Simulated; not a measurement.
# Honeycomb SnS monolayer in a perpendicular field, part 2 of 2

What dipole does a perpendicular field induce in the honeycomb SnS monolayer, and does the gap follow? A positive field points along +c.

Plane-wave DFT, PBE-D3(BJ), built-in PAW (set soft_1); PAW set soft_1.

So far, gap on the k-mesh (eV): step 2 (relaxing the slab) 2.35.

## 3. Single point, field 0

A sawtooth potential applies the field, turning back in the middle of the vacuum. With the dipole correction the typed value is the field outside the slab. The induced dipole is small, so the SCF threshold is tight.

The cell differs from the one that the last finished run ended in (c 33.960 → 19.472 Å).

Contents of input.yaml:

```yaml
crystal:
  lattice:
    - [3.715639792, 0.0, 0.0]
    - [-1.857819896, 3.2178384512, 0.0]
    - [0.0, 0.0, 19.4718971583]
  atoms:
    - { symbol: S, position: [0.6666666667, 0.3333333333, 0.4622045775] }
    - { symbol: Sn, position: [0.3333333333, 0.6666666667, 0.5377954225] }
kpoints:
  mp_grid: { grid: [12, 12, 1] }
  band_path:
    path: [[0, 0, 0], [0.5, 0, 0], [0.33333333, 0.33333333, 0], [0, 0, 0]]
    npoints: 16
hamiltonian:
  xc: pbe
  dispersion: d3bj
  pseudopotentials: { kind: paw, paw: { folder: soft_1 } }
scf:
  occupations: { method: fermi_dirac, width: 0.02585 }
  convergence: { dr2_threshold: 1.0e-10 }
efield:
  axis: 3
  dipole_correction: true
  ramp_position: 0.97
  ramp_width: 0.06
  amplitude: 0
output:
  dos: { projected: true, e_range: [-6, 5] }
  write_potential: true
  write_density: true
  volumetric_format: npy
  elf: true
```

Run with:

```
dft run input.yaml --threads 2 --pin off --max-ram 3072MiB --backend cpu --events-out ev --progress --plain --runs-dir out
```

Numbers of over 12 decimals in the logs are rounded to 6 here.

Output:

```text
[...]
Crystal: 2 atoms, lattice volume = 232.812 Å³
Basis set: ecut = 420 eV, 4589 PW (Γ)
Bands: 14, of which v1, the nominal top of the filled ones, is band 10 counted from 1 (9 counted from 0)
Symmetry: 6 space group operations
[...]
k-points: 19 of 144 (time reversal used)
[...]
SCF iter   1: F=—  HF=-6927.769840 eV  |F-HF|=—  |Δ(HF+E_count)|=         —  Δρ=1.76e-2  dr2=2.01e0  ethr=3.10e-3  p=-0.000 e·Å  D=-8.25e-8 V/Å  ΔV_dip=0.00 eV  dr2_dipole=1.86e-1  V_vac-E_F(+/−)=5.53/5.53 eV  ⟨swp⟩=9.4  Hψ=2169  notcnv=0
efield: sawtooth ramp at fractional position 0.9700 (set: `efield.ramp_position`, or a place that a band, a saddle search or an elastic batch's reference lends), width 0.0600; the density the first Hamiltonian is built on has a dipole p = -0.000 e·Å; the dipole correction subtracts the counter field D = -8.25e-8 V/Å, which shifts the + side's vacuum level by +0.00 eV against the − side's; the planar-averaged density in the ramp window peaks in size at 9.6e-7 e/Å³
[...]
SCF iter   2: F=—  HF=-6928.752353 eV  |F-HF|=—  |Δ(HF+E_count)|=   9.83e-1  Δρ=2.52e-2  dr2=1.04e1  ethr=3.10e-3  p=0.346 e·Å  D=2.69e-1 V/Å  ΔV_dip=-5.23 eV  dr2_dipole=2.09e0  V_vac-E_F(+/−)=2.13/7.36 eV  ⟨swp⟩=6.1  Hψ=937  notcnv=0  recentre
[...]
SCF iter  12: F=-6927.363256 eV  HF=-6927.363256 eV  |F-HF|=9.09e-12  |Δ(HF+E_count)|=    0.00e0  Δρ=3.44e-8  dr2=1.36e-11  ethr=1.00e-12  p=0.074 e·Å  D=5.77e-2 V/Å  ΔV_dip=-1.12 eV  dr2_dipole=2.33e-12  V_vac-E_F(+/−)=4.37/5.50 eV  ⟨swp⟩=2.3  Hψ=538  notcnv=0
SCF 1 converged in 12 iterations: F = -6927.363256 eV  dr2 = 1.36e-11
[...]
NSCF: frozen V_eff on 49 k-points
efield: sawtooth ramp at fractional position 0.9700 (kept from the solve that this one continues, or follows in the run), width 0.0600; the density the first Hamiltonian is built on has a dipole p = 0.074 e·Å; the dipole correction subtracts the counter field D = 5.77e-2 V/Å, which shifts the + side's vacuum level by -1.12 eV against the − side's; the planar-averaged density in the ramp window peaks in size at 9.5e-7 e/Å³
WARN: The output density's exchange-correlation potential varies sharply where the density is thin. Do not read a vacuum level from v_tot or v_xc, or from such a field of the output density. On a cell that repeats whose density bears no net charge and no dipole along the vacuum's axis use v_es (v_loc + v_h of the components); under efield.dipole_correction with no amplitude use v_es + v_field, which holds any externa [...]
SCF converged after 12 iterations
Free energy (F): -6927.363256 eV
[...]
Internal energy: -6927.363256 eV  (E = F + TS)
E sigma→0 (E₀):  -6927.363256 eV
Fermi energy:    -2.143022 eV
Dipole field:    D = 0.057671 V/Å  (p = 0.074199 e·Å, saw-weighted, corrected)
Work function:   Φ+ = 4.3738 eV   Φ− = 5.4968 eV
Levels:          The Fermi level and band energies are counted from a zero that moves with the ramp; work functions are not
[...]
--- Band table (eV; the first three rows and the last of 19) ---
  k-point 0: bands = [... 6 lower, -8.9398, -3.7306, -3.7306, -3.6339, -0.4349, 1.9437, 2.2826, 2.2826]
  k-point 1: bands = [... 6 lower, -8.9055, -4.1720, -3.8191, -3.5587, -0.1114, 1.8636, 2.0819, 2.3397]
  k-point 2: bands = [... 6 lower, -8.8308, -4.9955, -4.0443, -3.4506, 0.2131, 1.3105, 2.4303, 2.4327]
  k-point 18: bands = [... 6 lower, -9.2582, -6.6422, -5.2837, -3.6778, -0.8639, 0.8828, 2.4202, 5.1842]
```

The job ended after 8.7 s (2 threads of Arm Neoverse V1, shared host; peak memory 0.41 GiB; 17 s of CPU time).

Numbers from this step:

- dipole along the normal: 0.07420 e·Å
- gap along the path: 2.346 eV
- smallest direct gap along the path: 2.640 eV
- step between the vacuum levels: -1.123 eV
- ionisation energy, upper face: 5.557 eV
- electron affinity, upper face: 3.210 eV
- ionisation energy, lower face: 6.680 eV
- gap, the smaller of path and mesh: 2.346 eV

Running mean over a fixed 2.7 Å (it still follows the layers) of the planar mean; the ramp of the sawtooth is left out. Electron's electrostatic potential energy less the Fermi level against z:

```csv
z (Å),electron's electrostatic potential energy less the Fermi level (eV)
2.88,5.50
3.32,5.50
3.61,5.50
4.04,5.50
4.33,5.50
4.76,5.50
5.05,5.50
5.48,5.49
5.91,5.47
6.20,5.44
6.63,5.30
6.92,5.00
7.36,3.84
7.64,2.72
8.08,0.885
8.51,-0.945
8.80,-2.21
9.23,-3.89
9.52,-4.90
9.95,-5.58
10.24,-5.09
10.67,-3.73
10.96,-2.70
11.39,-1.04
11.83,0.606
12.12,1.66
12.55,3.19
12.84,3.81
13.27,4.18
13.56,4.28
13.99,4.34
14.42,4.36
14.71,4.37
15.14,4.37
15.43,4.37
15.87,4.37
16.15,4.37
16.59,4.37
```

The density of states has structure finer than the step of the table below, so its rows give means over 0.25 eV, whole bins alone (the curve runs from -6 to 3.15 eV). Peaks (eV: height): -3.880: 8.49, -3.220: 5.66, -1.640: 3.42, -1.530: 5.83, -1.230: 10.3, 1.420: 4.44, 3.040: 3.25.

Table of density of states by energy, zero at the Fermi level of the run, which the smearing sets inside the gap; means over each step:

```csv
energy (eV),density of states (states/eV a cell)
-4.75,0
-4.50,0.119
-4.25,0.606
-4.00,1.91
-3.75,3.21
-3.50,0.799
-3.25,2.59
-3.00,1.40
-2.75,1.81
-2.50,1.24
-2.25,0.922
-2.00,0.775
-1.75,1.29
-1.50,3.28
-1.25,4.01
-1.00,0
-0.75,0
-0.50,0
-0.25,0
0.00,0
0.25,0
0.50,0
0.75,0
1.00,0
1.25,1.52
1.50,2.59
1.75,1.39
2.00,1.06
2.25,1.38
2.50,0.134
2.75,0
3.00,0.641
```

Projected DOS per atom over height of the atomic layer and energy from the Fermi level. Layers: S Sn from below.

Ten even steps from '_' (0.00 states/eV) to '@' (1.73 states/eV), each cell a mean:
```
..::
____
..==
::++
==**
____
____
____
____
____
%%##
****
==__
++..
##..
%%::
@@++
--..
____
____
____
____
```
Columns: height of the atomic layer (Å) from 9 to 10.5; rows upwards: energy from the Fermi level (eV) from -5.96 to 3.13.

The electronic bands at the labelled points (eV, zero at the Fermi level of the run, which the smearing sets inside the gap):

```csv
point,band 7,band 8,band 9,band 10,band 11,band 12,band 13,band 14
Γ,-6.80,-1.59,-1.59,-1.49,1.71,4.09,4.43,4.43
halfway,-6.67,-3.58,-2.18,-1.22,1.87,3.49,4.57,5.02
M,-7.30,-3.79,-2.66,-1.75,1.16,3.10,4.33,5.68
halfway,-7.20,-3.99,-3.18,-1.61,1.45,3.39,3.87,6.19
K,-7.12,-4.50,-3.14,-1.53,1.28,3.03,4.56,7.33
halfway,-6.69,-3.61,-2.79,-1.18,2.17,3.65,3.84,5.33
Γ,-6.80,-1.59,-1.59,-1.49,1.71,4.09,4.43,4.43
```

The electronic bands as a text plot (rows in eV, shown from -7.3 to 4.4 only):

```
    4.2 |++++++         +++++++++   +++      +++++++   ++++++++++
    3.7 |   ++++ +++++           +++                +++++ +++
    3.2 |       +     ++++++++++++ +++++++++++++++++     +
    2.7 |                                                +
    2.2 |   +++++++                                ++++++ +++
    1.7 |+++       ++                        ++++++          ++++
    1.3 |            ++++++++++++++++++++++++
    0.8 |
    0.3 |
   -0.2 |
   -0.7 |
   -1.2 |   *************                      ****************
   -1.7 |*******         **********************           *******
   -2.2 |   *   ******                                 ***  ***
   -2.7 |    ***      ***********                   ***   **
   -3.1 |       ***              **************  ***   ***
   -3.6 |          **     ********             ********
   -4.1 |            *****        *****     ****
   -4.6 |                              *****
   -5.1 |
   -5.6 |
   -6.1 |
   -6.6 |*************                             **************
   -7.1 |             *****************************
         Γ                   M           K                      Γ
```

Valence density in the ca plane at fractional y = 0.333, with atoms of S within 0.2 Å of it. It is the smooth field of the valence electrons, not physical close to the nuclei.

Values in units of 1e-1 e/Å³, 6 rows by 16 columns, each cell a mean:
```
0.0 0.0 0.0 0.0 0.0 0.1 2.3 7.1 3.3 0.9 0.2 0.0 0.0 0.0 0.0 0.0
0.0 0.0 0.0 0.0 0.0 0.2 5.4 8.2 5.1 0.6 0.1 0.0 0.0 0.0 0.0 0.0
0.0 0.0 0.0 0.0 0.0 0.2 4.7 9.2 4.7 0.6 0.1 0.0 0.0 0.0 0.0 0.0
0.0 0.0 0.0 0.0 0.0 0.1 1.5 4.8 2.8 1.2 0.3 0.0 0.0 0.0 0.0 0.0
0.0 0.0 0.0 0.0 0.0 0.0 0.3 1.1 2.5 2.2 0.4 0.0 0.0 0.0 0.0 0.0
0.0 0.0 0.0 0.0 0.0 0.0 0.4 1.6 2.4 1.9 0.4 0.0 0.0 0.0 0.0 0.0
```
Columns run along c (16.0 Å, from fractional 0.09 to 0.91 of the cell), rows up along a (3.7 Å). Atoms in or near the plane, at fractional coordinates: S at (0.46, 0.67).

ELF in the ca plane at fractional y = 0.333, with atoms of S within 0.2 Å of it. It is the smooth field of the valence electrons, not physical close to the nuclei.

Ten even steps from '0' (0.00) to '9' (0.91), each cell a mean:
```
00000000000000024789987433332100000000000000
00000000000000247998788631110000000000000000
00000000000001258995137731000000000000000000
00000000000001258995037731000000000000000000
00000000000000247998678631110000000000000000
00000000000000125789987432332100000000000000
00000000000000001356654333565420000000000000
00000000000000000001222234577631000000000000
00000000000000000001112234677631000000000000
00000000000000001245553234566420000000000000
```
Columns run along c (16.0 Å, from fractional 0.09 to 0.91 of the cell), rows up along a (3.7 Å). Atoms in or near the plane, at fractional coordinates: S at (0.46, 0.67).

Electrostatic potential energy in the ca plane at fractional y = 0.333, with atoms of S within 0.2 Å of it. With pseudopotentials it is smooth inside the atoms' cores, unlike the true potential.

Ten even steps from '0' (-26 eV) to '9' (3 eV), each cell a mean:
```
99999999999999999986567778899999999999999999
99999999999999999850004788999999999999999999
99999999999999999820001789999999999999999999
99999999999999999820001789999999999999999999
99999999999999999850004788999999999999999999
99999999999999999985457778899999999999999999
99999999999999999998887766889999999999999999
99999999999999999999987545789999999999999999
99999999999999999999987545789999999999999999
99999999999999999999887666789999999999999999
```
Columns run along c (16.0 Å, from fractional 0.09 to 0.91 of the cell; values clipped at the 3rd and 97th percentile), rows up along a (3.7 Å). Atoms in or near the plane, at fractional coordinates: S at (0.46, 0.67).

The gap is 2.35 eV, with the valence edge 5.56 eV and the conduction edge 3.21 eV under the upper vacuum level.

## 4. Single point, field 0.1 V/Å

input.yaml, as its differences from that of step 3:

```diff
@@ -23,7 +23,6 @@
   dipole_correction: true
-  ramp_position: 0.97
-  ramp_width: 0.06
-  amplitude: 0
+  ramp_position: 0.9533
+  ramp_width: 0.1109
+  amplitude: 0.1
 output:
-  dos: { projected: true, e_range: [-6, 5] }
   write_potential: true
@@ -31,2 +30 @@
   volumetric_format: npy
-  elf: true
```

Output:

```text
[...]
Crystal: 2 atoms, lattice volume = 232.812 Å³
Basis set: ecut = 420 eV, 4589 PW (Γ)
Bands: 14, of which v1, the nominal top of the filled ones, is band 10 counted from 1 (9 counted from 0)
Symmetry: 6 space group operations
[...]
k-points: 19 of 144 (time reversal used)
[...]
--- Band table (eV; the first three rows and the last of 19) ---
  k-point 0: bands = [... 6 lower, -8.9203, -3.7162, -3.7162, -3.6159, -0.4020, 2.1978, 2.3013, 2.3013]
  k-point 1: bands = [... 6 lower, -8.8860, -4.1591, -3.8046, -3.5385, -0.0760, 1.8880, 2.3263, 2.3588]
  k-point 2: bands = [... 6 lower, -8.8114, -4.9827, -4.0298, -3.4298, 0.2458, 1.3437, 2.4501, 2.6767]
  k-point 18: bands = [... 6 lower, -9.2407, -6.6271, -5.2730, -3.6549, -0.8419, 0.9104, 2.4503, 5.2535]
[key lines of the parts left out:]
SCF converged after 11 iterations
Free energy (F): -6927.371992 eV
Fermi energy:    -2.122227 eV
Dipole field:    D = 0.078111 V/Å  (p = 0.100498 e·Å, saw-weighted, corrected)
```

The job ended after 8.1 s (2 threads; peak memory 0.37 GiB; 16 s of CPU time).

The dipole is 0.100 e·Å, 0.0263 e·Å from its value without field, and the gap 2.346 eV.

## 5. Single point, field -0.1 V/Å

input.yaml, as its differences from that of step 4:

```diff
@@ -25,3 +25,3 @@
   ramp_width: 0.1109
-  amplitude: 0.1
+  amplitude: -0.1
 output:
```

Output:

```text
[...]
Crystal: 2 atoms, lattice volume = 232.812 Å³
Basis set: ecut = 420 eV, 4589 PW (Γ)
Bands: 14, of which v1, the nominal top of the filled ones, is band 10 counted from 1 (9 counted from 0)
Symmetry: 6 space group operations
[...]
k-points: 19 of 144 (time reversal used)
[...]
--- Band table (eV; the first three rows and the last of 19) ---
  k-point 0: bands = [... 6 lower, -8.9410, -3.7268, -3.7268, -3.6338, -0.4511, 1.6752, 2.2822, 2.2822]
  k-point 1: bands = [... 6 lower, -8.9066, -4.1666, -3.8152, -3.5607, -0.1307, 1.7650, 1.9135, 2.3390]
  k-point 2: bands = [... 6 lower, -8.8318, -4.9902, -4.0406, -3.4531, 0.1966, 1.2888, 2.1735, 2.4288]
  k-point 18: bands = [... 6 lower, -9.2573, -6.6390, -5.2761, -3.6823, -0.8675, 0.8735, 2.4079, 5.1208]
[key lines of the parts left out:]
SCF converged after 12 iterations
Free energy (F): -6927.357155 eV
Fermi energy:    -2.145533 eV
Dipole field:    D = 0.037160 V/Å  (p = 0.047810 e·Å, saw-weighted, corrected)
```

It took 8.6 s on 2 threads; peak memory 0.37 GiB; 16 s of CPU time.

The dipole is 0.0478 e·Å, -0.0264 e·Å from its value without field, and the gap 2.347 eV.

## 6. Response, atoms held

This step: plane-wave DFT, PBE-D3(BJ), built-in PAW (set soft_1); response to a field along the normal, atoms held; PAW set soft_1.

The dipoles give the slope, and the difference of two potentials shows where the field is screened.

Numbers from this step:

```
equivalent conductor thickness p/(ε₀AE) : 3.987 Å
distance between the outer atoms        : 1.472 Å
```

Table of dipole of the cell by applied field:

```csv
applied field (V/Å),dipole of the cell (e·Å)
-0.1000,0.0478
0.0000,0.0742
0.1000,0.100
```

Local field over the applied field, running mean. From the potentials at -0.1 and 0.1 V/Å; running mean over 2.5 Å. Table of local field over applied field by z:

```csv
z (Å),local field over applied field
4.04,1.000
4.33,0.999
4.62,0.999
4.90,0.998
5.34,0.994
5.63,0.989
5.91,0.979
6.20,0.962
6.49,0.933
6.78,0.887
7.07,0.820
7.36,0.735
7.79,0.586
8.08,0.481
8.37,0.375
8.65,0.276
8.94,0.190
9.23,0.123
9.52,0.0795
9.95,0.0543
10.24,0.0611
10.53,0.0903
10.82,0.144
11.11,0.216
11.39,0.302
11.68,0.395
12.12,0.541
12.40,0.640
12.69,0.734
12.98,0.816
13.27,0.879
13.56,0.923
13.85,0.953
14.14,0.972
14.57,0.988
14.86,0.993
15.14,0.996
15.43,0.998
```

Electrons, planar mean, per unit field. Induced electron density against z:

```csv
z (Å),induced electron density (e/Å³ per V/Å)
4.04,1.1e-6
4.33,2.3e-6
4.62,4.6e-6
4.90,9.1e-6
5.34,2.5e-5
5.63,4.9e-5
5.91,9.4e-5
6.20,1.8e-4
6.49,3.2e-4
6.78,5.8e-4
7.07,0.00101
7.36,0.00169
7.79,0.00305
8.08,0.00361
8.37,0.00311
8.65,0.00190
8.94,0.00118
9.23,8.9e-4
9.52,3.0e-4
9.95,-3.9e-4
10.24,-5.0e-4
10.53,-4.9e-4
10.82,-3.0e-4
11.11,-8.0e-4
11.39,-0.00224
11.68,-0.00321
12.12,-0.00299
12.40,-0.00229
12.69,-0.00159
12.98,-0.00103
13.27,-6.5e-4
13.56,-4.0e-4
13.85,-2.4e-4
14.14,-1.4e-4
14.57,-5.9e-5
14.86,-3.3e-5
15.14,-1.8e-5
15.43,-9.9e-6
```

The smaller of the gaps on the path and on the k-mesh, counted as 0 under 0.03 eV. The gap stays at 2.35 eV for applied field from -0.1 to 0.1 V/Å.

By hand: between -0.1 and 0.1 V/Å the dipole changes by 0.05269 e·Å, a slope of 0.2634 e·Å²/V. A perfect conductor of thickness t has p = ε₀AEt, so t = 180.95 × 0.2634 / 11.956 = 3.99 Å (e/ε₀ = 180.95 V·Å, A in Å²).

The induced dipole is that of a conductor 3.99 Å thick.

## 7. Outcome

```json
{
  "gap without field": "2.35 eV",
  "ionisation energy, upper face": "5.56 eV",
  "electron affinity, upper face": "3.21 eV",
  "step between the vacuum levels": "-1.12 eV",
  "equivalent conductor thickness, atoms held": "3.99 Å"
}
```

In words: The induced dipole equals that of a perfect conductor 3.99 Å thick, while the outer atoms lie 1.47 Å apart; an out-of-plane ε follows only once a thickness t is chosen, by 1 − 1/ε = 3.99 Å / t. The two faces differ: the vacuum level above lies 1.12 eV lower than the one below. The gap stays within 0.01 eV of 2.35 eV over the fields run, up to 0.1 V/Å in size. Semilocal functionals give gaps that are too small, and excitons are not included. Spin-orbit coupling is left out, which matters for the bands of elements this heavy.

[Logs are printed without paths, hosts, clocks, repeated set-up lines and the standing remarks that a program may print on its own settings, such as how far it seeks lower states.]

[Hosts, paths, dates, database ids (printed as entryN), source tags and the programs' standing remarks are cut or masked in the printed files.]

[Maps of the electrostatic potential energy from the program leave out the sawtooth potential of an applied field or a dipole correction, so their vacuum need not be flat; planar profiles and work functions include it.]

[The density of states shown here was stored with 400 of the rows of the run's finer table, so its peaks can read low, often by over a quarter, or be missed, and its means over a window can be off by a tenth or more.]
